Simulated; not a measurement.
# A AlN sheet with a substitutional B in every 14 sites: bands and core levels, part 2 of 2

Wanted: the XPS lines and the band structure of a AlN sheet with a substitutional B in every 14 sites.

DFT, PBE, plane-wave PAW, default files, scalar-relativistic.

So far, gap on the k-mesh (eV): step 2 (the plain sheet) 2.91.

In doubt: the core-hole state may not be the lowest (step 5), which bears on core levels.

## (4) Bands, DOS and potential (continued)

From the valence-band maximum. Planar mean, electrostatic potential against z:

z (Å), planar mean, electrostatic potential (eV) and a bar from the least value:
```
      0.0        4.7 ##############################
      0.5        4.8 ##############################
      1.0        4.8 ##############################
      1.5        4.8 ##############################
      2.0        4.8 ##############################
      2.5        4.8 ##############################
      3.0        4.8 ##############################
      3.5        4.8 ##############################
      4.0        4.8 ##############################
      4.5        4.8 ##############################
      5.0        4.7 ##############################
      5.5        4.0 ############################
      6.0        1.6 #######################
      6.5       -6.0 ########
      7.0      -10.0 
      7.5       -4.4 ###########
      8.0        0.0 ####################
      8.5        3.3 ###########################
      9.0        4.3 #############################
      9.5        4.6 #############################
     10.0        4.6 ##############################
     10.5        4.7 ##############################
     11.0        4.7 ##############################
     11.5        4.7 ##############################
     12.0        4.7 ##############################
     12.5        4.7 ##############################
     13.0        4.7 ##############################
     13.5        4.7 ##############################
```

Shapes are the site's partial DOS without matrix elements, which overweights lines from ligand s bands. The intensity by emission energy less the core level's binding energy, zero at the valence-band maximum; read off at these points; 7 of 13 lines; values in % of the unpolarised maximum:

```tsv
emission energy less the core level's binding energy (eV)	B K	B K, E along x	B K, E along y	B K, E along z	Al K-beta	Al K-beta, E along x	Al K-beta, E along y
-16.00	0.0448	0.0593	0.0587	0.0164	5.28	7.65	7.66
-15.50	0.0640	0.0845	0.0838	0.0236	7.84	11.4	11.4
-15.00	0.105	0.138	0.137	0.0390	12.6	18.4	18.4
-14.50	0.186	0.245	0.245	0.0672	21.5	31.4	31.4
-14.00	0.289	0.387	0.385	0.0961	35.1	51.5	51.5
-13.50	0.346	0.470	0.464	0.104	48.8	71.9	71.9
-13.00	0.305	0.420	0.410	0.0850	51.5	76.2	76.1
-12.50	0.199	0.275	0.267	0.0567	38.7	57.3	57.2
-12.00	0.120	0.163	0.159	0.0387	22.9	33.7	33.7
-11.50	0.0858	0.114	0.111	0.0322	13.2	19.3	19.3
-11.00	0.0744	0.0965	0.0947	0.0319	8.37	12.2	12.1
-10.50	0.0730	0.0928	0.0911	0.0350	5.97	8.55	8.54
-10.00	0.0776	0.0964	0.0948	0.0415	4.70	6.62	6.61
-9.50	0.0873	0.106	0.104	0.0523	4.05	5.61	5.60
-9.00	0.104	0.121	0.119	0.0708	3.84	5.22	5.22
-8.50	0.130	0.143	0.141	0.105	4.06	5.45	5.45
-8.00	0.179	0.178	0.175	0.184	4.97	6.66	6.66
-7.50	0.298	0.232	0.228	0.435	7.58	10.3	10.3
-7.00	0.659	0.329	0.322	1.33	14.1	19.4	19.4
-6.50	1.20	0.526	0.515	2.57	21.8	30.2	30.2
-6.00	1.35	1.08	1.07	1.91	22.1	30.7	30.6
-5.50	2.12	2.84	2.81	0.722	23.4	32.4	32.4
-5.00	4.31	6.34	6.22	0.352	30.2	41.7	41.6
-4.50	7.16	10.7	10.5	0.295	34.4	46.2	46.0
-4.00	7.99	11.9	11.8	0.342	37.3	46.8	46.8
-3.50	7.09	10.3	10.3	0.638	46.0	50.3	50.4
-3.00	7.68	10.7	10.7	1.64	67.2	58.8	59.0
-2.50	7.57	9.78	9.82	3.10	92.9	68.0	68.4
-2.00	7.09	8.35	8.31	4.62	98.8	63.4	63.6
-1.50	6.38	6.89	6.93	5.31	79.9	39.8	39.8
-1.00	11.9	15.1	15.4	5.15	53.8	23.0	22.9
-0.50	62.0	86.9	85.3	13.9	39.8	28.7	28.4
-0.11	99.7	142	136	21.7	35.2	34.1	33.7
0.00	95.1	136	129	20.8	32.6	32.7	32.3
0.50	28.3	41.0	37.7	6.30	15.4	15.8	15.6
1.00	2.67	3.86	3.53	0.615	6.06	5.59	5.52
```

Broadened DOS, unweighted empty DOS against E, zero at the valence-band maximum; read off at these points:

```tsv
E (eV)	broadened DOS, unweighted empty DOS (states/eV/cell)
-0.96	0
-0.76	0
-0.66	0
-0.46	0
-0.26	4.7e-5
-0.16	3.1e-4
0.04	0.00769
0.24	0.0973
0.34	0.268
0.54	1.22
0.64	2.01
0.84	3.26
1.04	2.66
1.14	1.86
1.34	0.542
1.54	0.0792
1.64	0.0234
1.84	0.00270
2.04	0.0177
2.14	0.0482
2.34	0.233
2.54	0.655
2.64	0.926
2.84	1.45
3.04	1.87
3.14	2.05
3.34	2.37
3.54	2.61
3.64	2.72
3.84	3.07
3.94	3.40
4.14	4.81
4.34	7.34
4.44	8.88
4.64	12.1
4.84	15.0
4.94	16.0
5.14	16.4
```

The spectra weight each projected shell by its atomic cross section (Dirac–Hartree–Slater) and angular factor, for unpolarised light with the analyser at 90° from the beam. Broadening, on top of any smearing of the DOS itself: a Gaussian of 0.3 eV and a Lorentzian of 0.1 eV plus 0.08 times the binding energy (full widths), Fermi edge at 300 K. Each atom is damped by exp[−depth/(λ cos θ)], θ = 0° from the normal, λ from the universal curve. Curves are cut 10 eV under the photon energy, above any shell that the free atom's threshold puts out of reach, or at the lower edge of the window: 11.2 eV at 21.2 eV, 16.1 eV at 60 eV, 16.1 eV at 1486.7 eV, 16.1 eV at 5414.7 eV and 16.1 eV at 5950 eV. Dipole terms alone, which is rough above 3 keV; no background, satellites or final-state effects.

Share of each shell in the spectrum's area (%), by photon energy:

```tsv
shell	21.2 eV	60 eV	1486.7 eV	5414.7 eV	5950 eV
B 2s	1.2	1.8	2.2	1.7	1.7
B 2p	5.5	1.8	0.1	0.0	0.0
Al 3s	0.6	2.2	19.9	30.3	31.0
Al 3p	0.4	3.3	4.0	1.6	1.5
N 2s	0.0	16.8	66.1	64.5	64.1
N 2p	92.4	74.1	7.8	1.9	1.7
```

Cross sections used, in Mb an electron:

```tsv
shell	21.2 eV	60 eV	1486.7 eV	5414.7 eV	5950 eV
B 2s	0.80	0.29	1.4e-4	2.8e-6	2.1e-6
B 2p	1.6	0.12	2.4e-6	1.4e-8	9.2e-9
Al 3s	0.15	0.11	3.5e-4	1.3e-5	1.0e-5
Al 3p	0.070	0.084	4.0e-5	4.4e-7	3.1e-7
N 2s	-	0.42	5.8e-4	1.4e-5	1.0e-5
N 2p	3.1	0.61	2.8e-5	1.8e-7	1.2e-7
```

The largest force component on a free atom is 0.015 eV/Å, so the atoms are at rest for these settings too.

## (5) Core holes

XPS shifts tell sites apart. Each chosen atom gets a core hole in a self-consistent pass of its own.

input.yaml

```yaml
crystal:
  lattice:
    - [7.815, 2.7071954122, 0.0]
    - [-6.252, 5.4143908245, 0.0]
    - [0.0, 0.0, 14.0553476377]
  atoms:
    - { symbol: B_h, position: [0.9537742665, 0.190457472, 0.5590014519], spin: 0.3 }
    - { symbol: Al_h, position: [0.8974495423, 0.3954700741, 0.5147685723], spin: 0.3 }
    - { symbol: Al, position: [0.2165585379, 0.2446364311, 0.5239112826], spin: 0.3 }
    - { symbol: Al, position: [0.0505475609, 0.8177833357, 0.4906924391] }
    - { symbol: Al_h, position: [0.6198951344, 0.5253063944, 0.4786117808] }
    - { symbol: Al, position: [0.4815588676, 0.0929261153, 0.4880733136] }
    - { symbol: "N", position: [0.2470260683, 0.0500084786, 0.4952098752] }
    - { symbol: "N", position: [0.8104173018, 0.7608059313, 0.4852153044] }
    - { symbol: N_h, position: [0.3853146539, 0.4798579129, 0.4905422066] }
    - { symbol: "N", position: [0.6633372639, 0.333737917, 0.483205518] }
    - { symbol: "N", position: [0.0919579328, 0.6240222304, 0.4922579251] }
    - { symbol: Al, position: [0.7442672498, 0.9314697781, 0.5148068556], spin: 0.3 }
    - { symbol: Al, position: [0.3248247068, 0.6605226429, 0.4904626877] }
    - { symbol: N_h, position: [0.5168013781, 0.8959757991, 0.4888364099] }
magnetization:
  spin_polarized: true
kpoints:
  mp_grid: { grid: [6, 6, 1] }
scf:
  occupations: { method: fermi_dirac, width: 0.03 }
  n_extra_bands: 12
hamiltonian:
  xc: pbe
  pseudopotentials: { kind: paw }
output:
  forces: true
  write_potential: true
  volumetric_format: []
  core_levels:
    shells: { Al_h: "2p", B_h: "1s", N_h: "1s" }
    counted_from: conduction_bottom
efield:
  axis: 3
  dipole_correction: true
```

Started as:

```
$ dft run input.yaml --threads 8 --pin off --max-ram 12288MiB --backend cpu --events-out ev --progress --plain --runs-dir out
```

It took 12 min on 8 threads of Arm Neoverse N1, shared host; peak memory 2.8 GiB.

Levels are total-energy differences with one electron taken from the core. The electron stays in the lowest empty state, so these are excitation energies, not binding energies. The hole's nearest image is 8.3 Å away.

```tsv
atom	region	shell	level (eV)	shift (eV)	potential at nucleus, shift (V)	j lines (eV)	doubts
B1	centre	1s	184.69	-	+0.00	-	stability check not made
Al2	centre	2p	71.84	-0.73	-0.08	72.12 / 71.71	stability check not made
Al5	far	2p	72.57	+0.00	+0.00	72.85 / 72.43	stability check not made
N9	next shell	1s	394.87	+0.04	+0.04	-	stability check not made
N14	next shell	1s	394.83	+0.00	+0.00	-	stability check not made
```

Levels of p, d and f shells are means over their two j lines, weighted by degeneracy; the splitting comes from the atom's own solve. Shifts count from the last listed atom of each element. With the electron kept in the cell, its attraction to the hole differs by site and enters these shifts. A higher potential at the nucleus binds core electrons more tightly, so that column is a rough initial-state shift.

The Al 2p lines of the listed atoms alone (other atoms of the cell aren't counted), as Gaussians 0.8 eV wide, no depth weighting. Intensity against Al 2p level; read off at these points:

Al 2p level (eV), intensity (%) and a bar:
```
    70.30          0 
    70.40          0 
    70.50          0 
    70.60          0 
    70.70          1 
    70.80          2 #
    70.90          4 #
    71.00          7 ##
    71.10         12 ####
    71.20         20 ######
    71.30         30 #########
    71.40         43 #############
    71.50         55 #################
    71.60         68 ####################
    71.70         78 #######################
    71.80         85 ##########################
    71.90         91 ###########################
    72.00         95 ############################
    72.10         97 #############################
    72.20         99 ##############################
    72.29        100 ##############################
    72.30        100 ##############################
    72.40         98 ##############################
    72.50         94 ############################
    72.60         87 ##########################
    72.70         77 #######################
    72.80         66 ####################
    72.90         54 ################
    73.00         42 #############
    73.10         31 #########
    73.20         22 #######
    73.30         14 ####
    73.40          9 ###
    73.50          5 ##
    73.60          3 #
    73.70          1 
    73.80          1 
    73.90          0 
    74.00          0 
    74.10          0 
    74.20          0 
    74.30          0
```

The N 1s lines of the listed atoms alone (other atoms of the cell aren't counted), as Gaussians 0.5 eV wide, no depth weighting. Table of intensity by N 1s level; read off at these points:

N 1s level (eV), intensity (%) and a bar:
```
   393.90          0 
   394.00          0 
   394.10          0 
   394.20          1 
   394.30          4 #
   394.40         11 ###
   394.50         26 ########
   394.60         51 ###############
   394.70         79 ########################
   394.80         97 #############################
   394.85        100 ##############################
   394.90         97 #############################
   395.00         78 #######################
   395.10         50 ###############
   395.20         26 ########
   395.30         11 ###
   395.40          4 #
   395.50          1 
   395.60          0 
   395.70          0 
   395.80          0
```

The cell carries a net spin moment of 0.00 μB and an absolute one of 0.94 μB, so the moments cancel.

## (6) Density and potential on the grid

The density, the localisation function and the potential are written on the grid, to look at the bonding.

input.yaml

```yaml
crystal:
  lattice:
    - [7.815, 2.7071954122, 0.0]
    - [-6.252, 5.4143908245, 0.0]
    - [0.0, 0.0, 14.0553476377]
  atoms:
    - { symbol: B, position: [0.9537742665, 0.190457472, 0.5590014519], spin: 0.3 }
    - { symbol: Al, position: [0.8974495423, 0.3954700741, 0.5147685723], spin: 0.3 }
    - { symbol: Al, position: [0.2165585379, 0.2446364311, 0.5239112826], spin: 0.3 }
    - { symbol: Al, position: [0.0505475609, 0.8177833357, 0.4906924391] }
    - { symbol: Al, position: [0.6198951344, 0.5253063944, 0.4786117808] }
    - { symbol: Al, position: [0.4815588676, 0.0929261153, 0.4880733136] }
    - { symbol: "N", position: [0.2470260683, 0.0500084786, 0.4952098752] }
    - { symbol: "N", position: [0.8104173018, 0.7608059313, 0.4852153044] }
    - { symbol: "N", position: [0.3853146539, 0.4798579129, 0.4905422066] }
    - { symbol: "N", position: [0.6633372639, 0.333737917, 0.483205518] }
    - { symbol: "N", position: [0.0919579328, 0.6240222304, 0.4922579251] }
    - { symbol: Al, position: [0.7442672498, 0.9314697781, 0.5148068556], spin: 0.3 }
    - { symbol: Al, position: [0.3248247068, 0.6605226429, 0.4904626877] }
    - { symbol: "N", position: [0.5168013781, 0.8959757991, 0.4888364099] }
magnetization:
  spin_polarized: true
kpoints:
  mp_grid: { grid: [6, 6, 1] }
scf:
  occupations: { method: fermi_dirac, width: 0.03 }
  n_extra_bands: 12
hamiltonian:
  xc: pbe
  pseudopotentials: { kind: paw }
output:
  forces: true
  write_density: true
  write_potential: true
  elf: true
  volumetric_format: npy
efield:
  axis: 3
  dipole_correction: true
```

It took 6.1 min on 8 threads; peak memory 3.5 GiB.

Numbers from this step:

```yaml
absolute_magnetization: 0.9405 μB
gap_on_the_k_mesh: 0.8011 eV
```

Spin density in the ca plane at fractional y = 0.050, with atoms of N within 0.2 Å of it.

Ten even steps from '0' (-0.070 e/Å³) to '9' (0.074 e/Å³), each cell a mean:
```
4444444444444444444323566655444444444444
4444444444444444443212588655444444444444
4444444444444444443101699755444444444444
4444444444444444443102698755444444444444
4444444444444444443223677655444444444444
4444444444444444444444566554444444444444
4444444444444444444444555554444444444444
4444444444444444444444444444444444444444
4444444444444444444444444444444444444444
4444444444444444444444444444444444444444
4444444444444444444444444444444444444444
4444444444444444444444444444444444444444
4444444444444444444444444444444444444444
4444444444444444444444444444444444444444
4444444444444444444444444444444444444444
4444444444444444444444444444444444444444
4444444444444444445445444444444444444444
4444444444444444444445444444444444444444
4444444444444444444444444444444444444444
4444444444444444444444444444444444444444
4444444444444444444444445444444444444444
4444444444444444444444455554444444444444
4444444444444444444434555555444444444444
```
Columns run along c (14.1 Å), rows up along a (8.3 Å). Atoms in or near the plane, at fractional coordinates: N at (0.50, 0.25).

Valence density in the ca plane at fractional y = 0.050, with atoms of N within 0.2 Å of it. It is the smooth field of the valence electrons, not physical close to the nuclei.

Values in e/Å³, 12 rows by 16 columns, each cell a mean:
```
0.0 0.0 0.0 0.0 0.0 0.0 0.0 0.1 0.2 0.2 0.0 0.0 0.0 0.0 0.0 0.0
0.0 0.0 0.0 0.0 0.0 0.0 0.0 0.1 0.4 0.3 0.0 0.0 0.0 0.0 0.0 0.0
0.0 0.0 0.0 0.0 0.0 0.0 0.0 0.1 0.3 0.2 0.0 0.0 0.0 0.0 0.0 0.0
0.0 0.0 0.0 0.0 0.0 0.0 0.0 0.1 0.2 0.1 0.0 0.0 0.0 0.0 0.0 0.0
0.0 0.0 0.0 0.0 0.0 0.0 0.0 0.2 0.2 0.0 0.0 0.0 0.0 0.0 0.0 0.0
0.0 0.0 0.0 0.0 0.0 0.0 0.1 0.2 0.2 0.0 0.0 0.0 0.0 0.0 0.0 0.0
0.0 0.0 0.0 0.0 0.0 0.0 0.1 0.1 0.1 0.0 0.0 0.0 0.0 0.0 0.0 0.0
0.0 0.0 0.0 0.0 0.0 0.0 0.1 0.5 0.5 0.1 0.0 0.0 0.0 0.0 0.0 0.0
0.0 0.0 0.0 0.0 0.0 0.0 0.1 1.9 2.0 0.2 0.0 0.0 0.0 0.0 0.0 0.0
0.0 0.0 0.0 0.0 0.0 0.0 0.1 1.5 1.7 0.1 0.0 0.0 0.0 0.0 0.0 0.0
0.0 0.0 0.0 0.0 0.0 0.0 0.0 0.2 0.3 0.1 0.0 0.0 0.0 0.0 0.0 0.0
0.0 0.0 0.0 0.0 0.0 0.0 0.0 0.1 0.1 0.1 0.0 0.0 0.0 0.0 0.0 0.0
```
Columns run along c (14.1 Å), rows up along a (8.3 Å). Atoms in or near the plane, at fractional coordinates: N at (0.50, 0.25).

Electrostatic potential energy in the ca plane at fractional y = 0.050, with atoms of N within 0.2 Å of it. With pseudopotentials it is smooth inside the atoms' cores, unlike the true potential.

Ten even steps from '0' (-13 eV) to '9' (2 eV), each cell a mean:
```
9999999999999999999888999999999999999999
9999999999999999988777789999999999999999
9999999999999999887544578999999999999999
9999999999999999875201468999999999999999
9999999999999999875200478999999999999999
9999999999999999986422579999999999999999
9999999999999999998766789999999999999999
9999999999999999999888899999999999999999
9999999999999999998778999999999999999999
9999999999999999874335789999999999999999
9999999999999998730001579999999999999999
9999999999999998500100278999999999999999
9999999999999997500110268999999999999999
9999999999999998620000479999999999999999
9999999999999999863014799999999999999999
9999999999999999984003899999999999999999
9999999999999999980000799999999999999999
9999999999999999980000799999999999999999
9999999999999999994003899999999999999999
9999999999999999998667899999999999999999
9999999999999999999888899999999999999999
9999999999999999999888999999999999999999
9999999999999999999999999999999999999999
```
Columns run along c (14.1 Å; values clipped at the 3rd and 97th percentile), rows up along a (8.3 Å). Atoms in or near the plane, at fractional coordinates: N at (0.50, 0.25).

## (7) Other settings

This step: DFT, PBE, plane-wave PAW, default files, scalar-relativistic; changed: crystal.symmetry = {"detect": false}, scf.eigensolver.kind = "davidson".

Some settings are changed to see whether the read-outs move.

Changes to input.yaml since step 6:

```diff
@@ -20,2 +20,3 @@
     - { symbol: "N", position: [0.5168013781, 0.8959757991, 0.4888364099] }
+  symmetry: { detect: false }
 magnetization:
@@ -26,3 +27,4 @@
   occupations: { method: fermi_dirac, width: 0.03 }
-  n_extra_bands: 12
+  n_extra_bands: 16
+  eigensolver: { kind: davidson }
 hamiltonian:
@@ -32,6 +34,9 @@
   forces: true
-  write_density: true
   write_potential: true
-  elf: true
-  volumetric_format: npy
+  volumetric_format: []
+  dos:
+    projected: true
+    de: 0.05
+    e_range: [-30, 12]
+    method: { smearing: { sigma: 0.15, scheme: gaussian } }
 efield:
```

Run time: 5.9 min. Hardware: 8 threads; peak memory 3.5 GiB; 47 min of CPU time.

Numbers from this step:

```
ionisation potential, upper face : 4.664 eV
```

The two runs compared:

```tsv
quantity	this run	base run	difference
ionisation potential, upper face (eV)	4.6644	4.6645	-1.0e-4
gap on the k-mesh (eV)	0.80105	0.80104	1.4e-5
```

The ionisation potential, upper vacuum level less the lowest empty level (Kohn–Sham affinity) and gap on the k-mesh move by 0.00 eV at most against the base run, and the converged energy is the same to the last digits.

## (8) Outcome

```yaml
ionisation_potential: 4.66 eV (upper face; lower face 4.85 eV)
electron_affinity_kohn_sham: 3.86 eV (slab's lowest empty level against the upper vacuum)
al_core_shifts_among_the_listed_atoms_from_the_last_listed_one: -0.73 to +0.00 eV
n_core_shifts_among_the_listed_atoms_from_the_last_listed_one: +0.00 to +0.04 eV
```

**Reading.** The valence top of a AlN sheet with a substitutional B in every 14 sites lies 4.66 eV (upper face; lower face 4.85 eV) below the vacuum and the lowest empty level 3.86 eV below the vacuum of the upper face. Core shifts: Al -0.73 to +0.00 eV; N +0.00 to +0.04 eV. Among the sites run, the most bound Al 2p level is that of Al5 (far), bonded to 3 N; the least bound, 0.73 eV shallower, that of Al2 (centre), bonded to 2 N and 1 B. That is the order that electronegative neighbours give as a rule, though screening of the hole enters too. These are excitation energies with the electron kept in the cell, so its attraction to the hole, which differs by site, enters the order. At 21.2 eV the valence spectrum has its highest listed peaks within 10.8 eV at 0.1 eV (N 2p), 1.0 eV (N 2p), 1.9 eV (N 2p) and 4.7 eV (N 2p). At 1486.7 eV the valence spectrum has its highest listed peak within 13 eV at 4.8 eV (Al 3s), and the deeper N 2s line at 13.2 eV is higher still. The shell named is the one with most of the intensity, cross sections included, not always the one with most states there. In the main run, from 1486.7 eV towards hard X-rays the Al 3s share grows by 11 points, as its cross section falls more slowly with photon energy than those of the shells it gains on. The state is magnetic, reached from one typed start; no other magnetic start was tried. The affinity uses the Kohn–Sham gap, which is too small, so the true affinity is lower and the true ionisation potential usually higher.

[Logs are printed without paths, hosts, clocks, repeated set-up lines and the standing remarks that a program may print on its own settings, such as how far it seeks lower states.]

[Hosts, paths, dates, database ids (printed as entryN), source tags and the programs' standing remarks are cut or masked in the printed files.]

[Maps of the electrostatic potential energy from the program leave out the sawtooth potential of an applied field or a dipole correction, so their vacuum need not be flat; work functions include it.]
